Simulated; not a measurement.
# Site preference of N in place of P in AlP(100) slab, H on both faces (72 atoms), part 2 of 3

Aim: make N in place of P at several sites of AlP(100) slab, H on both faces (72 atoms), relax each, and compare their energies.

Kohn-Sham DFT, PBE, PAW (set soft_1), plane waves.

The cell: 18 Al, 18 P and 36 H. Caps of real hydrogen don't mimic the fractional bonds of a polar compound. Only the Γ point is sampled, in a cell whose shortest periodic width is 12 Å.

So far. Step 2 (Single point at the start): The r.m.s. force at the start is 0.52 eV/Å. Step 3 (Relaxation): The relaxation converged after 39 steps, 11.9 eV below its start, with a largest force component of 0.038 eV/Å.

## 4. Single point at the relaxed geometry

The electronic structure is read at the final geometry, in a run of its own.

File input.yaml:

```yaml
crystal:
  lattice:
    - [11.58877, 0.0, 0.0]
    - [0.0, 11.58877, 0.0]
    - [0.0, 0.0, 15.8293]
  atoms:
    - { symbol: Al, position: [0.20577, 0.09449, 0.47389] }
    - { symbol: P, position: [0.25024, 0.27303, 0.3893] }
    - { symbol: Al, position: [0.10871, 0.37807, 0.6102] }
    - { symbol: P, position: [0.05152, 0.20714, 0.52925] }
    - { symbol: Al, position: [0.2828, 0.43218, 0.48588] }
    - { symbol: P, position: [0.28693, 0.6094, 0.37332] }
    [... 60 atom lines left out ...]
    - { symbol: H, position: [0.7872, 0.65064, 0.71616] }
    - { symbol: H, position: [0.94623, 0.68015, 0.60379] }
    - { symbol: H, position: [0.99734, 0.04367, 0.30836] }
    - { symbol: H, position: [0.81559, 0.01211, 0.30625] }
    - { symbol: H, position: [0.89709, 0.01653, 0.60694] }
    - { symbol: H, position: [0.73539, 0.01155, 0.71817] }
kpoints:
  mp_grid: { grid: [1, 1, 1] }
hamiltonian:
  xc: pbe
  pseudopotentials: { kind: paw, paw: { folder: soft_1 } }
scf:
  occupations: { method: gaussian, width: 0.05 }
output:
  forces: true
  populations: true
  dos:
    method: { smearing: { sigma: 0.1 } }
    de: 0.1
    projected:
      site_lists:
        Al: [Al]
        H: [H]
        P: [P]
        slab: [0, 1, 2, 3, 4, 5, 6, 7, 8, 9, 10, 11, 12, 13, 14, 15, 16, 17, 18, 19, 20, 21, 22, 23, 24, 25, 26, 27, 28, 29, 30, 31, 32, 33, 34, 35]
        hydrogen: [36, 37, 38, 39, 40, 41, 42, 43, 44, 45, 46, 47, 48, 49, 50, 51, 52, 53, 54, 55, 56, 57, 58, 59, 60, 61, 62, 63, 64, 65, 66, 67, 68, 69, 70, 71]
  eigenvalues: true
  write_density: true
  write_potential: true
  volumetric_format: npy
  elf: true
```

Launch:

```bash
$ dft run input.yaml --threads 4 --pin off --max-ram 8192MiB --backend cpu --events-out ev --progress --plain --runs-dir out
```

Numbers of over 12 decimals in the logs are rounded to 6 here.

Log:

```text
[...]
Crystal: 72 atoms, lattice volume = 2125.869 Å³
Basis set: ecut = 420 eV, 41605 PW (Γ), exchange–correlation on 160×160×216 points (8 copies of the dense FFT grid, shifted against one another)
Bands: 162, of which v1, the nominal top of the filled ones, is band 90 counted from 1 (89 counted from 0)
Symmetry: 1 space group operations
[...]
k-points: 1
[...]
SCF iter   1: F=—  HF=-23871.270071 eV  |F-HF|=—  |Δ(HF+E_count)|=         —  Δρ=4.69e-2  dr2=5.33e1  ethr=3.10e-3  ⟨swp⟩=10.0  Hψ=1114  notcnv=0  defer=19
[...]
SCF iter  11: F=-23854.947374 eV  HF=-23854.947374 eV  |F-HF|=1.79e-9  |Δ(HF+E_count)|=   1.25e-7  Δρ=6.00e-7  dr2=2.08e-8  ethr=5.56e-11  ⟨swp⟩=31.0  Hψ=2048  notcnv=0
SCF 1 converged in 11 iterations: F = -23854.947374 eV  dr2 = 2.08e-8
[...]
WARN: The output density's exchange-correlation potential varies sharply where the density is thin. Do not read a vacuum level from v_tot or v_xc, or from such a field of the output density. On a cell that repeats whose density bears no net charge and no dipole along the vacuum's axis use v_es (v_loc + v_h of the components); [...]
SCF converged after 11 iterations
Free energy (F): -23854.947374 eV
[...]
Internal energy: -23854.947374 eV  (E = F + TS)
E sigma→0 (E₀):  -23854.947374 eV
Fermi energy:    -0.268607 eV
[...]
--- Forces (eV/Å), atoms counted from 1 ---
  atom   1  Al     0.00438693    -0.01120617     0.00589639
  atom   2  P     -0.00669788     0.00660906     0.00980291
  atom   3  Al     0.00274088    -0.00732231    -0.00121589
  atom   4  P     -0.00370552     0.00021218    -0.00976517
  atom   5  Al     0.00408311    -0.01527290     0.00165912
  atom   6  P     -0.02189730    -0.00492731     0.02502192
  atom   7  Al    -0.00408998    -0.00163568    -0.00067946
  atom   8  P      0.00099106     0.00759929    -0.00098542
  atom   9  Al     0.00564693     0.00183382     0.00475489
  atom  10  P      0.01051262     0.01029233    -0.03923321
  atom  11  Al    -0.00081490    -0.01636614     0.00624467
  atom  12  P      0.00228752     0.00163400     0.00128384
  atom  13  Al    -0.00441145     0.01160007     0.00471162
  atom  14  P      0.00606457    -0.00084655     0.00778657
[...]
atom  71  H     -0.00702683     0.00125076     0.00982147
  atom  72  H     -0.00496528    -0.00226468     0.00139606
  max |Σ_I F_I| component: 1.13e-5 eV/Å
--- Band table (eV) ---
[...]
--- Löwdin populations: 72 sites ---
  site symbol       q [e]
     0     Al      2.6190
     1      P      5.0001
     2     Al      2.4649
[...]
71      H      1.1587
  spilling = 0.012489 (of n_electrons = 180.000000)
```

Run time: 11 s. Hardware: 4 threads of Arm Neoverse V2, shared host; peak memory 1.5 GiB; 44 s of CPU time.

The program notes that the exchange-correlation potential is rough where the density is thin.

Read from the output:

| Property | Result |
| --- | --- |
| free energy | -23854.9474 eV |
| free energy per atom | -331.3187 eV/atom |
| SCF cycles | 11 |
| r.m.s. force component | 0.00959 eV/Å |
| longest force | 0.0419 eV/Å |
| Fermi energy | -0.2686 eV |
| gap (highest filled to lowest empty level) | 2.301 eV |
| spilling of the projection | 0.01249 |

Löwdin charges by element and coordination (they lack the spilled electrons, 0.031 e an atom on average):

| element | coordination | atoms | mean charge (e) | spread | least | most |
| --- | --- | --- | --- | --- | --- | --- |
| Al | all | 18 | 0.474 | 0.0768 | 0.377 | 0.625 |
| Al | 4 | 14 | 0.456 | 0.077 | 0.377 | 0.625 |
| Al | 5 | 4 | 0.539 | 0.0225 | 0.516 | 0.576 |
| H | all | 36 | -0.074 | 0.114 | -0.234 | 0.0593 |
| H | 1 | 29 | -0.0398 | 0.100 | -0.192 | 0.0593 |
| H | 2 | 7 | -0.216 | 0.0139 | -0.234 | -0.195 |
| P | all | 18 | -0.202 | 0.212 | -0.437 | 0.0368 |
| P | 3 | 3 | -0.297 | 0.170 | -0.417 | -0.0568 |
| P | 4 | 15 | -0.182 | 0.214 | -0.437 | 0.0368 |

By region:

| region | atoms | mean length of the force (eV/Å) |
| --- | --- | --- |
| slab | 36 | 0.014 |
| hydrogen | 36 | 0.013 |

States in the cell by windows of 1 eV, zero at the Fermi level; the larger projections on atomic orbitals stand beside the total:

| from (eV) | to (eV) | total | slab | P p | Al p | H s | hydrogen | Al s |
| --- | --- | --- | --- | --- | --- | --- | --- | --- |
| -14 | -13 | 4.0 | 2.9 | 0.1 | 0.3 | 1.0 | 1.0 | 0.4 |
| -13 | -12 | 13.0 | 9.5 | 0.3 | 1.4 | 3.4 | 3.4 | 0.6 |
| -12 | -11 | 7.1 | 6.5 | 0.2 | 1.5 | 0.6 | 0.6 | 1.0 |
| -11 | -10 | 11.9 | 11.5 | 0.4 | 3.1 | 0.3 | 0.3 | 1.1 |
| -10 | -8 | 0.0 | 0.0 | 0.0 | 0.0 | 0.0 | 0.0 | 0.0 |
| -8 | -7 | 14.3 | 9.0 | 5.5 | 1.0 | 5.1 | 5.1 | 2.0 |
| -7 | -6 | 24.0 | 17.9 | 10.7 | 2.0 | 5.9 | 5.9 | 4.1 |
| -6 | -5 | 17.9 | 13.3 | 8.5 | 2.0 | 4.4 | 4.4 | 2.1 |
| -5 | -4 | 17.4 | 13.6 | 7.6 | 3.4 | 3.5 | 3.5 | 2.0 |
| -4 | -3 | 19.6 | 15.8 | 9.4 | 5.3 | 3.5 | 3.5 | 0.7 |
| -3 | -2 | 35.1 | 26.9 | 17.5 | 8.1 | 7.7 | 7.7 | 0.7 |
| -2 | -1 | 15.6 | 12.1 | 9.0 | 2.3 | 3.3 | 3.3 | 0.3 |
| -1 | 0 | 0.0 | 0.0 | 0.0 | 0.0 | 0.0 | 0.0 | 0.0 |
| 0 | 1 | 0.2 | 0.1 | 0.0 | 0.1 | 0.0 | 0.0 | 0.0 |
| 1 | 2 | 22.8 | 16.0 | 4.4 | 6.3 | 3.5 | 3.5 | 3.2 |
| 2 | 3 | 31.5 | 20.0 | 5.3 | 8.5 | 4.4 | 4.4 | 3.7 |
| 3 | 4 | 29.9 | 16.5 | 4.3 | 8.6 | 3.4 | 3.4 | 2.1 |
| 4 | 5 | 38.4 | 18.3 | 4.5 | 10.7 | 3.0 | 3.0 | 2.3 |

The levels nearest the highest filled one (over half full), pooled over k-points and spins:

| level less the highest filled one (eV) | occupation |
| --- | --- |
| -0.685 | 2 |
| -0.547 | 2 |
| -0.404 | 2 |
| -0.304 | 2 |
| -0.141 | 2 |
| 0 | 2 |
| 2.30 | 0 |
| 2.46 | 0 |
| 2.53 | 0 |
| 2.62 | 0 |
| 2.76 | 0 |
| 2.78 | 0 |

Planar average of the electrostatic potential energy along the normal, with the Fermi level as zero, after a running mean with a triangular window 4 Å wide at its base:

| height (Å) | potential energy (eV) |
| --- | --- |
| 0.0 | 4.24 |
| 0.4 | 4.12 |
| 0.9 | 3.99 |
| 1.3 | 3.86 |
| 1.8 | 3.73 |
| 2.2 | 3.59 |
| 2.6 | 3.41 |
| 3.1 | 3.12 |
| 3.5 | 2.61 |
| 4.1 | 1.41 |
| 4.5 | 0.15 |
| 5.0 | -1.22 |
| 5.4 | -2.42 |
| 5.9 | -3.24 |
| 6.3 | -3.64 |
| 6.7 | -3.76 |
| 7.2 | -3.81 |
| 7.6 | -3.89 |
| 8.1 | -3.98 |
| 8.5 | -3.89 |
| 8.9 | -3.45 |
| 9.4 | -2.66 |
| 9.8 | -1.61 |
| 10.3 | -0.40 |
| 10.7 | 0.85 |
| 11.1 | 2.01 |
| 11.6 | 3.04 |
| 12.2 | 4.10 |
| 12.6 | 4.57 |
| 13.0 | 4.80 |
| 13.5 | 4.85 |
| 13.9 | 4.78 |
| 14.4 | 4.66 |
| 14.8 | 4.54 |
| 15.2 | 4.41 |
| 15.7 | 4.29 |

Valence density in the ca plane at fractional y = 0.651, with atoms of P and Al and H within 0.2 Å of it. It is the smooth field of the valence electrons, not physical close to the nuclei.

Ten steps, logarithmic in the rise over the least value, from '0' (0.0 e/Å³) to '9' (1.3 e/Å³), each cell a mean:
```
00000000001246788886433346776431100000000000
00000000001356788876432346886432100000000000
00000000001357777765333346666543321000000000
00000000001356655443333455555666642100000000
00000000001234433222234455435789853100000000
00000000000134554322233455445789853100000000
00000000000247986543223345555566532000000000
00000000000257998765432346776433210000000000
00000000000246898787532357997532100000000000
00000000001246886787643346887532110000000000
00000000001368998887533345666554321000000000
00000000001369987665333345544566643100000000
00000000001246654332223456544678864200000000
00000000001234443322223456655667753100000000
00000000001367765543333445544444432100000000
00000000012589987776433333332222210000000000
00000000002478988887543332211100000000000000
00000000001346788887654432210000000000000000
00000000000235677776655544211111110000000000
00000000000134566555566665322333321000000000
00000000000123444334566765433455421000000000
00000000000134443333456665433455421000000000
00000000001245665544445544433443321000000000
00000000001246777765443344554332110000000000
```
Columns run along c (15.8 Å), rows up along a (11.6 Å). Atoms in or near the plane, at fractional coordinates: P at (0.38, 0.60), Al at (0.62, 0.79), H at (0.30, 0.34), H at (0.33, 0.70), H at (0.31, 0.52), H at (0.61, 0.63), H at (0.72, 0.79).

ELF in the ca plane at fractional y = 0.651, with atoms of P and Al and H within 0.2 Å of it. It is the smooth field of the valence electrons, not physical close to the nuclei.

Values in units of 1e-1, 13 rows by 16 columns, each cell a mean:
```
 0.0  0.0  0.0  0.4  3.5  6.4  9.0  3.3  1.2  9.1  7.5  0.5  0.1  0.0  0.0  0.0
 0.0  0.0  0.1  2.6  8.6  7.6  5.6  1.4  1.3  5.8  4.9  6.2  5.7  1.3  0.0  0.0
 0.0  0.0  0.0  0.6  3.1  2.5  0.4  0.6  2.6  1.6  5.4 10.0  9.9  6.3  0.2  0.0
 0.0  0.0  0.0  0.4  6.5  9.2  3.3  0.6  1.3  3.7  4.8  8.6  8.7  3.5  0.1  0.0
 0.0  0.0  0.0  0.3  4.7  7.5  4.8  3.8  1.4  9.3  7.7  0.9  0.5  0.0  0.0  0.0
 0.0  0.0  0.0  1.1  6.7  7.2  4.9  4.6  1.1  7.5  6.5  4.4  5.1  2.0  0.1  0.0
 0.0  0.0  0.0  1.1  7.3  8.0  3.1  1.0  2.0  3.3  2.8  9.8 10.0  8.6  1.3  0.0
 0.0  0.0  0.1  1.3  4.2  3.3  1.6  0.6  3.1  6.2  4.4  9.8  9.9  8.1  1.0  0.0
 0.0  0.0  0.3  5.3  9.8  8.6  6.8  3.3  1.6  2.1  1.1  4.0  4.3  1.3  0.0  0.0
 0.0  0.0  0.1  1.3  4.5  5.6  7.9  5.3  2.5  0.9  0.1  1.1  0.5  0.0  0.0  0.0
 0.0  0.0  0.0  0.1  2.4  6.6  4.7  4.2  7.7  4.3  2.2  9.1  8.2  2.4  0.0  0.0
 0.0  0.0  0.0  0.2  1.5  1.8  0.6  3.5  7.6  3.9  3.7  9.8  9.5  3.8  0.1  0.0
 0.0  0.0  0.0  0.7  5.7  6.9  5.4  2.2  2.6  3.0  3.1  4.5  3.6  0.5  0.0  0.0
```
Columns run along c (15.8 Å), rows up along a (11.6 Å). Atoms in or near the plane, at fractional coordinates: P at (0.38, 0.60), Al at (0.62, 0.79), H at (0.30, 0.34), H at (0.33, 0.70), H at (0.31, 0.52), H at (0.61, 0.63), H at (0.72, 0.79).

Filled and empty levels are parted by 2.30 eV at Γ alone; the mesh holds the band edges only if they fold onto it, so the gap at this level can be narrower or closed, and states at the surface or the caps may set it. Mean Löwdin charges: Al +0.47, H -0.07, P -0.20 e (they miss 1.2 % of the electrons, so they add up to more than the cell's charge). The largest share in the top eV of filled states is P p (57 % of the projected weight), and in the lowest eV of empty states Al p (32 % of the projected weight).

## 5. N on a site of P, site P26

The site has 4 bonded neighbours (Al2H2) at 1.93 Å on average, by cutoffs that count no bonds between two metal atoms or like ions, in the slab. The change is made in the relaxed cell and the atoms are relaxed again.

input.yaml, the sections that differ from step 4:

```yaml
crystal:
  lattice:
    - [11.58877, 0.0, 0.0]
    - [0.0, 11.58877, 0.0]
    - [0.0, 0.0, 15.8293]
  atoms:
    [... atom lines 1 to 22 left out ...]
    - { symbol: Al, position: [0.44769, 0.95943, 0.62695] }
    - { symbol: P, position: [0.41693, 0.78185, 0.55113] }
    - { symbol: Al, position: [0.88317, 0.20155, 0.44903] }
    - { symbol: "N", position: [0.91784, 0.36405, 0.35408] }
    - { symbol: Al, position: [0.82, 0.33965, 0.63311] }
    - { symbol: P, position: [0.72417, 0.18912, 0.54025] }
    - { symbol: Al, position: [0.96918, 0.52348, 0.44622] }
    [... atom lines 30 to 72 left out ...]
output:
  forces: true
  eigenvalues: true
relax:
  f_tol: 0.05
  max_steps: 90
# kpoints, hamiltonian, scf: as in step 4
```

Log:

```text
[...]
Crystal: 72 atoms, lattice volume = 2125.869 Å³
Basis set: ecut = 420 eV, 41605 PW (Γ), exchange–correlation on 160×160×216 points (8 copies of the dense FFT grid, shifted against one another)
Bands: 162, of which v1, the nominal top of the filled ones, is band 90 counted from 1 (89 counted from 0)
Symmetry: 1 space group operations
[...]
k-points: 1
[...]
SCF iter   1: F=—  HF=-23497.613316 eV  |F-HF|=—  |Δ(HF+E_count)|=         —  Δρ=4.78e-2  dr2=5.69e1  ethr=3.10e-3  ⟨swp⟩=9.0  Hψ=1040  notcnv=0  defer=33
[...]
SCF iter   8: F=—  HF=-23480.653027 eV  |F-HF|=—  |Δ(HF+E_count)|=   3.14e-4  Δρ=3.51e-5  dr2=7.04e-5  ethr=1.94e-7  ⟨swp⟩=2.0  Hψ=258  notcnv=0  defer=68
SCF iter   9: F=-23480.653041 eV  HF=-23480.653040 eV  |F-HF|=8.13e-7  |Δ(HF+E_count)|=   1.25e-5  Δρ=1.26e-5  dr2=5.62e-6  ethr=3.47e-8  ⟨swp⟩=26.0  Hψ=1611  notcnv=0
SCF 1 converged in 9 iterations: F = -23480.653041 eV  dr2 = 5.62e-6
[...]
relax step   1: F+E_penalty+E_count = -23480.65304069 eV  Δ(F+E_penalty+E_count) = +0.000e0 eV  max|allowed force component| = 4.013e0 eV/Å  Δτ_max = 0.0000 Å  (9 SCF iters, dr2 threshold 6.25e-5 eV, accepted)
[...]
relax step   2: F+E_penalty+E_count = -23482.85830648 eV  Δ(F+E_penalty+E_count) = -2.205e0 eV  max|allowed force component| = 3.278e0 eV/Å  Δτ_max = 0.1946 Å  (6 SCF iters, dr2 threshold 1.00e-4 eV, accepted)
[...]
relax step   3: F+E_penalty+E_count = -23483.66448867 eV  Δ(F+E_penalty+E_count) = -8.062e-1 eV  max|allowed force component| = 5.250e0 eV/Å  Δτ_max = 0.1948 Å  (6 SCF iters, dr2 threshold 1.00e-4 eV, accepted)
relax step   4: F+E_penalty+E_count = -23484.34470150 eV  Δ(F+E_penalty+E_count) = -6.802e-1 eV  max|allowed force component| = 5.588e-1 eV/Å  Δτ_max = 0.1946 Å  (6 SCF iters, dr2 threshold 1.00e-4 eV, accepted)
relax step   5: F+E_penalty+E_count = -23484.55368518 eV  Δ(F+E_penalty+E_count) = -2.090e-1 eV  max|allowed force component| = 2.947e-1 eV/Å  Δτ_max = 0.1948 Å  (6 SCF iters, dr2 threshold 1.95e-5 eV, accepted)
relax step   6: F+E_penalty+E_count = -23484.62309400 eV  Δ(F+E_penalty+E_count) = -6.941e-2 eV  max|allowed force component| = 1.616e-1 eV/Å  Δτ_max = 0.2000 Å  (7 SCF iters, dr2 threshold 5.43e-6 eV, accepted)
relax step   7: F+E_penalty+E_count = -23484.64360521 eV  Δ(F+E_penalty+E_count) = -2.051e-2 eV  max|allowed force component| = 2.414e-1 eV/Å  Δτ_max = 0.1729 Å  (7 SCF iters, dr2 threshold 7.26e-6 eV, accepted)
relax step   8: F+E_penalty+E_count = -23484.66995802 eV  Δ(F+E_penalty+E_count) = -2.635e-2 eV  max|allowed force component| = 1.459e-1 eV/Å  Δτ_max = 0.0790 Å  (6 SCF iters, dr2 threshold 1.75e-5 eV, accepted)
relax step   9: F+E_penalty+E_count = -23484.64978501 eV  Δ(F+E_penalty+E_count) = +2.017e-2 eV  max|allowed force component| = 2.097e-1 eV/Å  Δτ_max = 0.2000 Å  (7 SCF iters, dr2 threshold 7.77e-6 eV, rejected (line search))
relax step  10: F+E_penalty+E_count = -23484.69408539 eV  Δ(F+E_penalty+E_count) = -2.413e-2 eV  max|allowed force component| = 4.112e-2 eV/Å  Δτ_max = 0.0959 Å  (8 SCF iters, accepted)
relax step  11: F+E_penalty+E_count = -23484.70120529 eV  Δ(F+E_penalty+E_count) = -7.120e-3 eV  max|allowed force component| = 6.389e-2 eV/Å  Δτ_max = 0.0836 Å  (8 SCF iters, accepted)
relax step  12: F+E_penalty+E_count = -23484.70647241 eV  Δ(F+E_penalty+E_count) = -5.267e-3 eV  max|allowed force component| = 6.382e-2 eV/Å  Δτ_max = 0.0477 Å  (8 SCF iters, accepted)
relax step  13: F+E_penalty+E_count = -23484.71350866 eV  Δ(F+E_penalty+E_count) = -7.036e-3 eV  max|allowed force component| = 6.822e-2 eV/Å  Δτ_max = 0.0795 Å  (6 SCF iters, dr2 threshold 4.06e-6 eV, accepted)
relax step  14: F+E_penalty+E_count = -23484.71646520 eV  Δ(F+E_penalty+E_count) = -2.957e-3 eV  max|allowed force component| = 5.344e-2 eV/Å  Δτ_max = 0.0390 Å  (6 SCF iters, dr2 threshold 4.64e-6 eV, accepted)
[...]
relax step  15: F+E_penalty+E_count = -23484.71930012 eV  Δ(F+E_penalty+E_count) = -2.835e-3 eV  max|allowed force component| = 3.385e-2 eV/Å  Δτ_max = 0.0421 Å  (8 SCF iters, accepted)
SCF converged after 8 iterations
Free energy (F): -23484.719300 eV
[...]
Internal energy: -23484.719300 eV  (E = F + TS)
E sigma→0 (E₀):  -23484.719300 eV
Fermi energy:    -0.331415 eV
[...]
Σ components = -23484.719300   (vs F -23484.719300, Δ=0.00e0)
--- Forces (eV/Å), atoms counted from 1 ---
  atom   1  Al     0.01063076    -0.01412204     0.00625299
  atom   2  P     -0.01230898    -0.00563159    -0.00259643
  atom   3  Al     0.00127835     0.00009981     0.00410596
  atom   4  P      0.00896385     0.00004973    -0.00230516
[...]
atom  72  H     -0.00477219    -0.00141312     0.00488513
  max |Σ_I F_I| component: 3.91e-5 eV/Å
--- Band table (eV) ---
[...]
--- Relaxed structure (15 steps of the walk, 14 accepted, 0 SCFs on fresh bases) ---
  F+E_penalty+E_count = -23484.71930012 eV   max|allowed force component| = 3.385e-2 eV/Å
  atoms:
    - { symbol: Al, position: [0.202909, 0.085430, 0.474447] }
    - { symbol: P, position: [0.243702, 0.268326, 0.391066] }
    - { symbol: Al, position: [0.102978, 0.371944, 0.609128] }
    - { symbol: P, position: [0.055046, 0.191514, 0.541524] }
[...]
- { symbol: H, position: [0.712247, 0.00592631, 0.713861] }
```

Elapsed: 1.9 min, on 4 threads; peak memory 1.6 GiB; 7.3 min of CPU time.

The relaxation converged after 15 steps, 4.07 eV below its start, with a largest force component of 0.034 eV/Å.

The surroundings of the N atom, after relaxation, nearest first, numbered as they follow in the input and with coordinates relative to it.

| atom | x | y | z | distance (Å) | bonds |
| --- | --- | --- | --- | --- | --- |
| N26 | 0.00 | 0.00 | 0.00 | 0.00 | 4 |
| H61 | -0.80 | 0.16 | -0.62 | 1.03 | 1 |
| H62 | 0.79 | -0.19 | -0.63 | 1.03 | 1 |
| Al25 | -0.26 | -1.64 | 1.09 | 1.99 | 4 |
| Al29 | 0.30 | 1.68 | 1.04 | 2.00 | 4 |
| H38 | 2.82 | -0.47 | -0.89 | 2.99 | 1 |
| H50 | -2.84 | -0.82 | -1.02 | 3.12 | 1 |
| P32 | -1.61 | 1.77 | 2.34 | 3.35 | 4 |
| P4 | 1.56 | -1.83 | 2.48 | 3.45 | 4 |
| P34 | -0.08 | -3.66 | -0.31 | 3.67 | 4 |

The column of bonds counts only the pairs H-Al within 2.20 Å, H-P within 1.73 Å, H-N within 1.27 Å, Al-P within 3.02 Å, Al-N within 2.43 Å; other neighbours, such as metal atoms beside each other in a compound, aren't counted, and periodic images can show an atom twice.

The largest move is 0.98 Å, by H62.

## 6. N on a site of P, site P28

The site has 4 bonded neighbours (Al4) at 2.42 Å on average, in the slab. 

Input and log are left out; they have the form of those shown for this kind of step.

Run time: 2.3 min. Hardware: 4 threads of Arm Neoverse V2, shared host; peak memory 1.6 GiB.

The relaxation converged after 18 steps, 3.45 eV below its start, with a largest force component of 0.025 eV/Å.

## 7. N on a site of P, site P34

The site has 4 bonded neighbours (Al2H2) at 1.92 Å on average, in the slab. 

Input and log are left out; they have the form of those shown for this kind of step.

The job ended after 1.8 min (4 threads of Arm Neoverse V2, shared host; peak memory 1.6 GiB).

The relaxation converged after 14 steps, 4.05 eV below its start, with a largest force component of 0.019 eV/Å.

[end of part 2 of 3]

[Logs are printed without paths, hosts, clocks, repeated set-up lines and the standing remarks that a program may print on its own settings, such as how far it seeks lower states.]

[Hosts, paths, dates, database ids (printed as entryN), source tags and the programs' standing remarks are cut or masked in the printed files.]
